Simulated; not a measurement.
# Offsets and T(E) for ZnSe/CdS, part 2 of 4

Aim: the band alignment of ZnSe/CdS and what a thin layer of the second crystal passes. The lead is ZnSe zinc blende(111) and the layer set into it CdS zinc blende(111), on a common net of side 4.2 Å (+3.5 % and +0.0 % against typed lattice constants near PBE's). Layer spacings come from each crystal relaxed along the normal on that net, and the joins take bond lengths estimated from both crystals. The first steps treat the bulk crystals alone. PBEsol has lattice constants of its own, so the true strain differs.

PBEsol DFT, plane waves, PAW files (the session's first sound run).

So far. Step 3 (Band edges, strain -0.0001, crystal CdS zinc …): The searched edges give 0.876 eV, as on the mesh.

**4. Relaxing along the normal, strain 0.0348, crystal ZnSe zinc blende(111)**

System of this step: ZnSe. It takes space group R3m (No. 160, trigonal). The conventional cell has a = 4.200 Å, b = 4.200 Å, c = 9.700 Å, α = 90.00°, β = 90.00°, γ = 120.00°. Zn has 4 Se at 2.42 to 2.56 Å nearest. Nearest to Se lie 4 Zn at 2.42 to 2.56 Å. Farther neighbours and most contacts between anions are not listed.

The crystal is held to the common net and relaxed along the normal.

input.yaml

```yaml
crystal:
  lattice:
    - [4.2, 0.0, 0.0]
    - [-2.1, 3.6373066959, 0.0]
    - [0.0, 0.0, 9.6998519365]
  atoms:
    - { symbol: Zn, position: [0.0, 0.0, 0.0] }
    - { symbol: Se, position: [0.0, 0.0, 0.25] }
    - { symbol: Zn, position: [0.3333333333, 0.6666666667, 0.3333333333] }
    - { symbol: Se, position: [0.3333333333, 0.6666666667, 0.5833333333] }
    - { symbol: Zn, position: [0.6666666667, 0.3333333333, 0.6666666667] }
    - { symbol: Se, position: [0.6666666667, 0.3333333333, 0.9166666667] }
kpoints:
  mp_grid: { grid: [6, 6, 4] }
scf:
  occupations: { method: fixed }
  max_iter: 120
hamiltonian:
  xc: pbesol
output: {}
relax:
  f_tol: 0.01
  max_steps: 40
  cell: { fix: [a, b, angles] }
```

On the command line:

```sh
> dft run input.yaml --threads 4 --pin off --max-ram 10240MiB --backend cpu --events-out ev --progress --plain --runs-dir out
```

Numbers of over 12 decimals in the logs are rounded to 6 here.

The log of the run:

```text
[...]
Crystal: 6 atoms, lattice volume = 148.182 Å³
Basis set: ecut = 420 eV, 2859 PW (Γ), exchange–correlation on 60×60×144 points (8 copies of the dense FFT grid, shifted against one another)
Bands: 51, of which v1, the nominal top of the filled ones, is band 42 counted from 1 (41 counted from 0)
Symmetry: 18 space group operations
[...]
k-points: 24 of 144 (time reversal used)
[...]
SCF iter   1: F=—  HF=-26119.024366 eV  |F-HF|=—  |Δ(HF+E_count)|=         —  Δρ=3.60e-3  dr2=2.17e-2  ethr=1.77e-3  ⟨swp⟩=5.1  Hψ=4257  notcnv=0  defer=146
[...]
SCF iter   7: F=-26119.017381 eV  HF=-26119.017381 eV  |F-HF|=6.64e-8  |Δ(HF+E_count)|=   2.62e-6  Δρ=6.07e-6  dr2=4.38e-8  ethr=1.19e-10  ⟨swp⟩=3.1  Hψ=5131  notcnv=0
SCF 1 converged in 7 iterations: F = -26119.017381 eV  dr2 = 4.38e-8
[...]
relax step   1: F+E_penalty+E_count = -26119.01738116 eV  Δ(F+E_penalty+E_count) = +0.000e0 eV  max|allowed force component| = 2.592e-1 eV/Å  Δτ_max = 0.0000 Å  P = -4.862 GPa  Ω = 148.182 Å³  fix = [a, b, alpha, beta, gamma]  reactions: a -6.580, b -6.580 GPa  (7 SCF iters, dr2 threshold 1.00e-7 eV, accepted)
Crystal: 6 atoms, lattice volume = 143.868 Å³
Basis set: ecut = 420 eV, 2749 PW (Γ), exchange–correlation on 60×60×144 points (8 copies of the dense FFT grid, shifted against one another)
[...]
SCF iter   6: F=-26119.066558 eV  HF=-26119.066558 eV  |F-HF|=4.84e-7  |Δ(HF+E_count)|=   5.45e-6  Δρ=1.63e-5  dr2=4.77e-7  ethr=7.14e-10  ⟨swp⟩=3.6  Hψ=5125  notcnv=0
SCF 2 converged in 6 iterations: F = -26119.066558 eV  dr2 = 4.77e-7
relax step   2: F+E_penalty+E_count = -26119.06655835 eV  Δ(F+E_penalty+E_count) = -4.918e-2 eV  max|allowed force component| = 9.372e-2 eV/Å  Δτ_max = 0.0360 Å  P = -3.726 GPa  Ω = 143.868 Å³  energy of the carried Pulay correction = +1.225e-3 eV  fix = [a, b, alpha, beta, gamma]  reactions: a -5.907, b -5.907 GPa  (6 SCF iters, dr2 threshold 6.00e-7 eV, accepted)
Crystal: 6 atoms, lattice volume = 143.967 Å³
[...]
SCF iter   4: F=-26119.068372 eV  HF=-26119.068372 eV  |F-HF|=1.46e-7  |Δ(HF+E_count)|=   4.09e-7  Δρ=1.31e-5  dr2=3.22e-7  ethr=7.14e-10  ⟨swp⟩=5.0  Hψ=4741  notcnv=0
SCF 3 converged in 4 iterations: F = -26119.068372 eV  dr2 = 3.22e-7
relax step   3: F+E_penalty+E_count = -26119.06837230 eV  Δ(F+E_penalty+E_count) = -1.814e-3 eV  max|allowed force component| = 4.620e-2 eV/Å  Δτ_max = 0.0038 Å  P = -3.813 GPa  Ω = 143.967 Å³  energy of the carried Pulay correction = +1.196e-3 eV  fix = [a, b, alpha, beta, gamma]  reactions: a -5.888, b -5.888 GPa  (4 SCF iters, dr2 threshold 6.00e-7 eV, accepted)
[...]
relax step   4: F+E_penalty+E_count = -26119.06897547 eV  Δ(F+E_penalty+E_count) = -6.032e-4 eV  max|allowed force component| = 1.231e-4 eV/Å  Δτ_max = 0.0035 Å  P = -3.917 GPa  Ω = 144.134 Å³  energy of the carried Pulay correction = +1.148e-3 eV  fix = [a, b, alpha, beta, gamma]  reactions: a -5.878, b -5.878 GPa  (5 SCF iters, dr2 threshold 2.85e-7 eV, accepted)
Basis set: ecut = 420 eV, 2749 PW (Γ), exchange–correlation on 60×60×128 points (8 copies of the dense FFT grid, shifted against one another)
[...]
SCF iter   7: F=-26119.067865 eV  HF=-26119.067865 eV  |F-HF|=2.18e-11  |Δ(HF+E_count)|=  1.82e-10  Δρ=7.69e-8  dr2=1.12e-11  ethr=1.00e-12  ⟨swp⟩=4.0  Hψ=4284  notcnv=0
SCF 5 converged in 7 iterations: F = -26119.067865 eV  dr2 = 1.12e-11
relax step   5: F+E_penalty+E_count = -26119.06786467 eV  Δ(F+E_penalty+E_count) = +1.111e-3 eV  max|allowed force component| = 1.071e-5 eV/Å  Δτ_max = 0.0000 Å  P = -3.918 GPa  Ω = 144.134 Å³  fix = [a, b, alpha, beta, gamma]  reactions: a -5.878, b -5.878 GPa  stress off target by 2.96e-3 GPa on what of the cell is left free  SCF on the basis re-selected at this cell (its energy is not comparable with the rows above)  (7 SCF iters)
[...]
SCF converged after 7 iterations
Free energy (F): -26119.067865 eV
[...]
Internal energy: -26119.067865 eV  (E = F + TS)
E sigma→0 (E₀):  -26119.067865 eV
Fermi energy:    6.105284 eV
[...]
--- Forces (eV/Å), atoms counted from 1 ---
  atom   1  Zn    -0.00000000     0.00000000     0.00001081
  atom   2  Se     0.00000000    -0.00000000    -0.00001062
  atom   3  Zn     0.00000000     0.00000000     0.00001081
  atom   4  Se    -0.00000000    -0.00000000    -0.00001062
  atom   5  Zn     0.00000000     0.00000000     0.00001081
  atom   6  Se    -0.00000000    -0.00000000    -0.00001062
  max |Σ_I F_I| component: 5.54e-7 eV/Å
--- Stress (GPa, compression-positive) ---
       -5.878048       0.000000       0.000000
       -0.000000      -5.878048       0.000000
        0.000000       0.000000       0.002958
  P = ⅓ Tr σ = -3.9177 GPa (-39.177 kbar)
--- Relaxed structure (4 steps of the walk, 4 accepted, 1 SCFs on fresh bases) ---
[...]
cell:  # Å, volume = 144.1336 Å³
    - [4.200000, 0, 0]
    - [-2.100000, 3.637307, 0]
    - [0, 0, 9.434869]
  atoms:
    - { symbol: Zn, position: [0, 0, -0.0044688] }
    - { symbol: Se, position: [0, 0, 0.254469] }
    - { symbol: Zn, position: [0.333333, 0.666667, 0.328865] }
    - { symbol: Se, position: [0.333333, 0.666667, 0.587802] }
    - { symbol: Zn, position: [0.666667, 0.333333, 0.662198] }
    - { symbol: Se, position: [0.666667, 0.333333, 0.921135] }
```

Elapsed: 15 s, on 4 threads of Arm Neoverse V2, shared host; peak memory 0.51 GiB; 58 s of CPU time.

Step by step:

```csv
step,energy less that of the first step (eV),largest force component (eV/Å),pressure (GPa),volume (Å³)
1,0.0000,0.2592,-4.86,148.18
2,-0.0492,0.0937,-3.73,143.87
3,-0.0510,0.0462,-3.81,143.97
4,-0.0516,0.0001,-3.92,144.13
5*,-0.0505,0.0000,-3.92,144.13
```

Relaxation steps marked * repeat the geometry before them on a plane-wave basis chosen anew for their cell, so energy and pressure can jump there.

The run keeps the 18 symmetry operations that it works with, so distortions that break them were not tested.

```csv
"conventional cell, symmetrised",before,after,change
a (Å),4.200,4.200,+0.0 %
b (Å),4.200,4.200,+0.0 %
c (Å),9.700,9.435,-2.7 %
volume (Å³/atom),24.70,24.02,-2.7 %
```

The atoms that moved most (Å, as changes of fractional coordinates times the final cell):

```csv
atom,dx,dy,dz,length
Zn5,0.000,0.000,-0.042,0.042
Se2,0.000,0.000,0.042,0.042
Se6,0.000,0.000,0.042,0.042
Se4,0.000,0.000,0.042,0.042
Zn3,0.000,0.000,-0.042,0.042
Zn1,0.000,0.000,-0.042,0.042
```

The relaxed structure:

```xyz
6
Lattice="4.2000 0.0000 0.0000 -2.1000 3.6373 0.0000 0.0000 0.0000 9.4349" Properties=species:S:1:pos:R:3 pbc="T T T"
Zn    0.0000    0.0000   -0.0422
Se    0.0000    0.0000    2.4009
Zn    0.0000    2.4249    3.1028
Se    0.0000    2.4249    5.5458
Zn    2.1000    1.2124    6.2478
Se    2.1000    1.2124    8.6908
```

Numbers from this step:

- free energy: -26119.0679 eV
- Fermi energy: 6.105 eV
- pressure: -3.918 GPa

The relaxation ends with a largest force component of 1.1e-5 eV/Å.

**5. Band edges, strain 0.0348, crystal ZnSe zinc blende(111)**

The band edges of the next crystal.

input.yaml

```yaml
crystal:
  lattice:
    - [4.2, 0.0, 0.0]
    - [-2.1, 3.6373066959, 0.0]
    - [0.0, 0.0, 9.4348693311]
  atoms:
    - { symbol: Zn, position: [0.0, 0.0, -0.0044687963] }
    - { symbol: Se, position: [0.0, 0.0, 0.2544687963] }
    - { symbol: Zn, position: [0.3333333333, 0.6666666667, 0.328864537] }
    - { symbol: Se, position: [0.3333333333, 0.6666666667, 0.5878021296] }
    - { symbol: Zn, position: [0.6666666667, 0.3333333333, 0.6621978704] }
    - { symbol: Se, position: [0.6666666667, 0.3333333333, 0.921135463] }
kpoints:
  mp_grid: { grid: [8, 8, 4] }
  band_path: { path: [VBM, CBM], npoints: 24 }
scf:
  occupations: { method: fixed }
  max_iter: 120
hamiltonian:
  xc: pbesol
output:
  eigenvalues: true
checkpoint:
  write: ZnSe.run
  compress: false
  write_wavefunctions: false
```

The log of the run:

```text
[...]
Crystal: 6 atoms, lattice volume = 144.134 Å³
Basis set: ecut = 420 eV, 2749 PW (Γ)
Bands: 51, of which v1, the nominal top of the filled ones, is band 42 counted from 1 (41 counted from 0)
Symmetry: 18 space group operations
[...]
k-points: 35 of 256 (time reversal used)
[...]
SCF iter   1: F=—  HF=-26119.080767 eV  |F-HF|=—  |Δ(HF+E_count)|=         —  Δρ=3.67e-3  dr2=2.13e-2  ethr=1.77e-3  ⟨swp⟩=5.2  Hψ=6132  notcnv=0  defer=222
[...]
SCF iter   8: F=-26119.073555 eV  HF=-26119.073555 eV  |F-HF|=7.90e-9  |Δ(HF+E_count)|=   3.47e-8  Δρ=2.18e-6  dr2=7.80e-9  ethr=9.32e-11  ⟨swp⟩=3.5  Hψ=4094  notcnv=0
SCF 1 converged in 8 iterations: F = -26119.073555 eV  dr2 = 7.80e-9
[...]
SCF converged after 8 iterations
Free energy (F): -26119.073555 eV
[...]
Internal energy: -26119.073555 eV  (E = F + TS)
E sigma→0 (E₀):  -26119.073555 eV
Fermi energy:    6.104462 eV
[...]
--- Band table (eV; the first three rows and the last of 35) ---
  k-point 0: bands = [... 38 lower, 5.0583, 5.8109, 5.8109, 6.1045, 6.8586, 7.9584, 7.9584, 11.3930, ... 5 higher]
  k-point 1: bands = [... 38 lower, 5.2777, 5.3541, 5.7294, 5.7294, 7.4809, 7.7927, 8.1288, 11.5323, ... 5 higher]
  k-point 2: bands = [... 38 lower, 5.5246, 5.5246, 5.5246, 5.5246, 7.7305, 8.0426, 8.0426, 11.8201, ... 5 higher]
  k-point 34: bands = [... 38 lower, 3.7403, 4.1445, 4.1445, 4.7511, 10.2531, 10.9211, 10.9211, 11.1337, ... 5 higher]
```

The job ended after 21 s (4 threads; peak memory 0.52 GiB).

Numbers from this step:

```
free energy         : -26119.0736 eV
Fermi energy        : 6.104 eV
gap on the k-mesh   : 0.7541 eV
gap on path         : 0.7411 eV, by band count; negative where bands overlap
edge places on path : 0, 0.06233 1/A along the path
```

Electronic bands along the path, in eV, zero at the Fermi level (highest filled level under fixed occupations); v1 is the highest filled band, c1 the lowest empty one:

```csv
point,v4,v3,v2,v1,c1,c2,c3,c4
VBM,-1.01,-0.48,-0.31,0.01,0.91,1.93,1.93,5.28
halfway,-1.02,-0.35,-0.30,0.01,0.80,1.87,1.87,5.29
CBM,-1.05,-0.29,-0.29,0.00,0.75,1.85,1.85,5.29
```

The searched edges give 0.741 eV, against 0.754 eV on the mesh.

**6. Transmission through the layer, stack ZnSe 10 / CdS 2, barrier thickness 3.44 Å**

This step: PBEsol DFT, plane waves, PAW files; ballistic transmission by layer matching, the first crystal as both leads.

System of this step: ZnSe (10) / CdS (2). The cell holds 12 atoms: 5 Se, 5 Zn, 1 S and 1 Cd. Its edges and angles: a = 4.200 Å, b = 4.200 Å, c = 19.028 Å, α = 90.0°, β = 90.0°, γ = 120.0°. Regions: 0: ZnSe, 10 atoms (5 Se and 5 Zn); 1: CdS, 2 atoms (1 S and 1 Cd). The structure's axis is c.

The layer is set into the first crystal, whose middle serves as both leads. T(E) is solved over a window about the lead's gap, at the wavevectors (0, 0) and (-0.0417, 0.0208).

input.yaml

```yaml
crystal:
  lattice:
    - [4.2, 0.0, 0.0]
    - [-2.1, 3.6373066959, 0.0]
    - [0.0, 0.0, 19.0279386043]
  atoms:
    - { symbol: Se, position: [0.0, 0.0, 0.0] }
    - { symbol: Zn, position: [0.3333333333, 0.6666666667, 0.036888604] }
    - { symbol: Se, position: [0.3333333333, 0.6666666667, 0.1652809855] }
    - { symbol: Zn, position: [0.6666666667, 0.3333333333, 0.2021695895] }
    - { symbol: Se, position: [0.6666666667, 0.3333333333, 0.3305619709] }
    - { symbol: Zn, position: [0.0, 0.0, 0.3674505749] }
    - { symbol: Se, position: [0.0, 0.0, 0.4958429564] }
    - { symbol: Zn, position: [0.3333333333, 0.6666666667, 0.5327315604] }
    - { symbol: Se, position: [0.3333333333, 0.6666666667, 0.6611239418] }
    - { symbol: Zn, position: [0.6666666667, 0.3333333333, 0.6980125458] }
    - { symbol: S, position: [0.6666666667, 0.3333333333, 0.8189960242] }
    - { symbol: Cd, position: [0.0, 0.0, 0.8595714305] }
kpoints:
  mp_grid: { grid: [8, 8, 1] }
scf:
  occupations: { method: fermi_dirac, width: 0.02585 }
  max_iter: 120
hamiltonian:
  xc: pbesol
output:
  eigenvalues: true
  transmission:
    leads: [[4, 6]]
    kpoints: [[0.0, 0.0], [-0.0417, 0.0208]]
    e_range: [-1.87, 2.33]
    de: 0.05
  write_potential: true
  write_density: true
  volumetric_format: npy
```

The log of the run:

```text
[...]
Crystal: 12 atoms, lattice volume = 290.684 Å³
Basis set: ecut = 420 eV, 5589 PW (Γ)
Bands: 100, of which v1, the nominal top of the filled ones, is band 83 counted from 1 (82 counted from 0)
Symmetry: 6 space group operations
[...]
k-points: 10 of 64 (time reversal used)
[...]
SCF iter   1: F=—  HF=-52602.055472 eV  |F-HF|=—  |Δ(HF+E_count)|=         —  Δρ=3.99e-3  dr2=6.39e-2  ethr=1.77e-3  ⟨swp⟩=6.6  Hψ=3673  notcnv=0  defer=4
[...]
SCF iter   9: F=-52602.038400 eV  HF=-52602.038400 eV  |F-HF|=4.43e-8  |Δ(HF+E_count)|=   3.71e-8  Δρ=3.43e-6  dr2=3.07e-8  ethr=6.02e-11  ⟨swp⟩=7.2  Hψ=3945  notcnv=0
SCF 1 converged in 9 iterations: F = -52602.038400 eV  dr2 = 3.07e-8
[...]
transmission: 12 of 48 steps passed
transmission: 20 of 48 steps passed
[...]
transmission: 48 of 48 steps passed
SCF converged after 9 iterations
Free energy (F): -52602.038400 eV
[...]
Internal energy: -52602.038400 eV  (E = F + TS)
E sigma→0 (E₀):  -52602.038400 eV
Fermi energy:    6.582027 eV
[...]
--- Band table (eV; the first three rows and the last of 10) ---
  k-point 0: bands = [... 79 lower, 5.7193, 5.9537, 5.9537, 6.1886, 6.9721, 7.9404, 8.0893, 8.1492, ... 13 higher]
  k-point 1: bands = [... 79 lower, 5.5671, 5.7268, 5.8050, 6.0907, 7.9595, 8.6326, 8.6568, 8.7827, ... 13 higher]
  k-point 2: bands = [... 79 lower, 5.3657, 5.3687, 5.5848, 5.6677, 8.8783, 8.9824, 9.2652, 9.3918, ... 13 higher]
  k-point 9: bands = [... 79 lower, 4.6425, 4.8807, 4.9806, 5.0303, 9.9744, 10.2197, 10.3802, 10.3902, ... 13 higher]
--- Transmission ---
  basis      : 127 plane waves across, 24 finite elements along
  points     : 2, as listed
  energies   : 85 from -1.870000 to 2.330000 eV about the Fermi level, 0.050000 eV apart; the leads are filled to 0.000000 eV, and channels, transmission and decay are at -0.020000 eV
  crystal 0  : Se1Zn1, at the sites [4, 6], period 3.1450 Å, over 15.72 Å; its Hamiltonian steps by up to 20.8 meV
    offset         : up to 0.0000 Å between an atom of the period and one for which it stands
    channels       : 0.000000e0 a spin
    conductance    : none, the energies end too early or step too widely for 300 K: set another output.transmission.e_range or a lower de, or, where they end at an eighth of basis.ecutwfc, a higher one
    slowest decay  : 0.0594 /Å at (0.0000, 0.0000)
  junction   : crystal 0 to crystal 0, 7.86 to 23.75 Å
    transmission   : 0.000000e0 a spin
[...]
```

The job ended after 16 s (4 threads; peak memory 0.97 GiB).

This step gave:

- free energy: -52602.0384 eV
- Fermi energy: 6.582 eV
- potential step in the lower lead: 20.8 meV
- slowest decay in the lead, at its filling level: 0.0594 Å⁻¹

One spin. Transmission, mean over the listed wavevectors against energy, zero at the Fermi level:

```csv
energy (eV),"transmission, mean over the listed wavevectors"
-1.87,0.937
-1.72,0.936
-1.57,1.07
-1.42,1.77
-1.27,2.02
-1.17,2.10
-1.02,2.19
-0.92,2.22
-0.87,2.21
-0.72,1.83
-0.57,0.932
-0.42,0.850
-0.27,0
-0.12,0
-0.02,0
0.03,0
0.18,0
0.28,0
0.43,0
0.58,0.488
0.73,0.979
0.88,0.994
1.03,0.995
1.18,0.988
1.33,0.974
1.48,1.01
1.53,1.02
1.63,0.985
1.73,0.482
1.88,0
2.03,0
2.18,0
2.33,0
```

Lower lead, k parallel (0, 0); values up to 1.5 1/Å, a degenerate pair printed once or twice; energies at which all values exceed this have no row. Table of Im kz of the slowest decaying states by energy, zero at the Fermi level:

```csv
energy (eV),decay 1 (Å⁻¹),decay 2 (Å⁻¹),decay 3 (Å⁻¹),decay 4 (Å⁻¹)
-1.820,0.366,1.12,1.25,-
-1.620,0.186,1.08,1.23,-
-1.420,1.04,1.22,-,-
-1.220,1.00,1.20,-,-
-1.020,0.961,1.18,-,-
-0.820,0.917,1.16,-,-
-0.620,0.870,1.15,-,-
-0.420,0.231,0.822,1.13,-
-0.220,0.0388,0.318,0.771,1.12
-0.020,0.0594,0.374,0.719,1.10
0.180,0.0591,0.414,0.663,1.08
0.380,0.0353,0.444,0.603,1.06
0.580,0.466,0.537,1.05,1.45
0.780,0.461,0.483,1.03,1.40
0.980,0.370,0.495,1.01,1.35
1.180,0.240,0.504,0.991,1.32
1.380,0.509,0.971,1.29,-
1.580,0.512,0.951,1.26,-
1.780,0.0813,0.512,0.931,1.23
1.980,0.172,0.510,0.909,1.20
2.180,0.215,0.506,0.887,1.18
```

Lower lead, k parallel (0, 0). Re kz of states that move upwards against energy, zero at the Fermi level:

```csv
energy (eV),channel 1 (Å⁻¹),channel 2 (Å⁻¹),channel 3 (Å⁻¹)
-1.87,-0.294,-,-
-1.77,-0.279,-,-
-1.62,-0.255,-,-
-1.52,-0.865,-0.865,-0.240
-1.42,-0.728,-0.728,-0.224
-1.32,-0.636,-0.636,-0.208
-1.17,-0.523,-0.523,-0.185
-1.07,-0.455,-0.455,-0.168
-0.97,-0.388,-0.388,-0.152
-0.87,-0.320,-0.320,-0.135
-0.72,-0.202,-0.202,-0.110
-0.62,-0.0915,-0.0760,-0.0760
-0.52,-0.0721,-,-
-0.37,-0.0361,-,-
-0.27,-,-,-
-0.17,-,-,-
-0.07,-,-,-
-0.02,-,-,-
0.08,-,-,-
0.18,-,-,-
0.28,-,-,-
0.38,-,-,-
0.53,0.0448,-,-
0.63,0.0707,-,-
0.73,0.0933,-,-
0.83,0.115,-,-
0.98,0.147,-,-
1.08,0.169,-,-
1.18,0.192,-,-
1.33,-0.926,0.229,-
1.43,-0.773,0.258,-
1.53,-0.679,0.290,-
1.63,-0.594,0.333,-
1.78,-,-,-
1.88,-,-,-
1.98,-,-,-
2.08,-,-,-
2.23,-,-,-
2.33,-,-,-
```

Lower lead, k parallel (-0.0417, 0.0208); values up to 1.5 1/Å, a degenerate pair printed once or twice; energies at which all values exceed this have no row. Im kz of the slowest decaying states against energy, zero at the Fermi level:

```csv
energy (eV),decay 1 (Å⁻¹),decay 2 (Å⁻¹),decay 3 (Å⁻¹),decay 4 (Å⁻¹)
-1.820,0.325,0.325,1.12,1.27
-1.620,0.117,1.09,1.25,1.25
-1.420,1.05,1.23,1.23,-
-1.220,1.01,1.21,1.21,-
-1.020,0.975,1.19,1.19,-
-0.820,0.933,1.17,1.17,-
-0.620,5.9e-4,0.117,0.889,1.16
-0.420,0.241,0.241,0.843,1.14
-0.220,0.0463,0.319,0.319,0.795
-0.020,0.0751,0.372,0.372,0.743
0.180,0.0803,0.411,0.411,0.689
0.380,0.0692,0.439,0.439,0.631
0.580,0.0248,0.461,0.461,0.568
0.780,0.478,0.478,0.497,1.03
0.980,0.412,0.490,0.490,1.01
1.180,0.302,0.499,0.499,0.991
1.380,0.0872,0.505,0.505,0.971
1.580,0.508,0.508,0.951,0.951
1.780,0.509,0.509,0.930,0.930
1.980,0.152,0.152,0.507,0.507
2.180,0.204,0.504,0.504,0.886
```

Lower lead, k parallel (-0.0417, 0.0208). The Re kz of states that move upwards by energy, zero at the Fermi level:

```csv
energy (eV),channel 1 (Å⁻¹),channel 2 (Å⁻¹),channel 3 (Å⁻¹)
-1.87,-0.286,-,-
-1.77,-0.269,-,-
-1.62,-0.938,-0.244,-
-1.52,-0.864,-0.725,-0.227
-1.42,-0.751,-0.625,-0.209
-1.32,-0.667,-0.546,-0.191
-1.17,-0.560,-0.445,-0.162
-1.07,-0.494,-0.383,-0.140
-0.97,-0.429,-0.322,-0.114
-0.87,-0.362,-0.262,-0.0781
-0.72,-0.249,-0.167,-
-0.62,-0.165,-,-
-0.52,-0.110,-,-
-0.37,-0.0533,-,-
-0.27,-,-,-
-0.17,-,-,-
-0.07,-,-,-
-0.02,-,-,-
0.08,-,-,-
0.18,-,-,-
0.28,-,-,-
0.38,-,-,-
0.53,-,-,-
0.63,0.0291,-,-
0.73,0.0656,-,-
0.83,0.0924,-,-
0.98,0.128,-,-
1.08,0.152,-,-
1.18,0.175,-,-
1.33,0.212,-,-
1.43,-0.877,0.239,-
1.53,-0.749,0.270,-
1.63,-0.657,0.306,-
1.78,-0.506,0.399,-
1.88,-,-,-
1.98,-,-,-
2.08,-,-,-
2.23,-,-,-
2.33,-,-,-
```

At the listed wavevectors the lead's channels close after -0.32 eV and open again at +0.48 eV (grid energies). At +0.68 eV, 0.2 eV over the upper of these grid energies, the mean transmission is 0.96, and at -0.52 eV it is 0.91. In the worse lead the potential repeats within 21 meV, which the program lets pass.

(Continued in part 3 of 4.)

[Logs are printed without paths, hosts, clocks, repeated set-up lines and the standing remarks that a program may print on its own settings, such as how far it seeks lower states.]

[Hosts, paths, dates, database ids (printed as entryN), source tags and the programs' standing remarks are cut or masked in the printed files.]
